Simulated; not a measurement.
Records of electronic-structure calculations.

### Stack of F-AlN-H chair under honeycomb BP, unshifted in a perpendicular field

The cell holds 6 atoms: 1 H, 1 N, 1 Al, 1 F, 1 P and 1 B. Its edges and angles: a = 3.182 Å, b = 3.182 Å, c = 24.481 Å, α = 90.0°, β = 90.0°, γ = 120.0°. Regions: layer 1: F-AlN-H chair, 4 atoms (1 H, 1 N, 1 Al and 1 F); layer 2: honeycomb BP, 2 atoms (1 P and 1 B). Vacuum lies along c.

```
H N Al F P B
1.0
     3.18201    0.00000    0.00000
    -1.59100    2.75570    0.00000
     0.00000    0.00000   24.48117
H N Al F P B
1 1 1 1 1 1
Direct
  0.66667 0.33333 0.36763
  0.66667 0.33333 0.40969
  0.33333 0.66667 0.43513
  0.33333 0.66667 0.50241
  0.66667 0.33333 0.63202
  0.33333 0.66667 0.63237
```

| Quantity | Value |
| --- | --- |
| method | plane-wave DFT, PBE-D3(BJ), built-in PAW (and 1 further level or step) |
| program | unnamed code |
| settings of one run | cutoff 420 eV, 18×18×1 k-mesh, smearing width 0.02585 eV, 2 layers, stack of F-AlN-H chair under honeycomb BP, unshifted |
| cost | 8 runs, 9.8 min in all on 2 threads of Arm Neoverse N1, shared host (the runs of this entry) |
| notes | The program’s warnings: vacuum below Fermi and xc potential rough in thin density. There is no gap over 0.03 eV, with or without the field. |
| gap without field | none |
| work function, upper face | 5.31 eV |
| step between the vacuum levels | 3.41 eV |
| equivalent conductor thickness, atoms held | 11.1 Å |

The induced dipole equals that of a perfect conductor 11.11 Å thick, while the outer atoms lie 6.48 Å apart. The two faces differ: the vacuum level above lies 3.41 eV higher than the one below.

[Logs are printed without paths, hosts, clocks, repeated set-up lines and the standing remarks that a program may print on its own settings, such as how far it seeks lower states.]

[Hosts, paths, dates, database ids (printed as entryN), source tags and the programs' standing remarks are cut or masked in the printed files.]

[Maps of the electrostatic potential energy from the program leave out the sawtooth potential of an applied field or a dipole correction, so their vacuum need not be flat; planar profiles and work functions include it.]
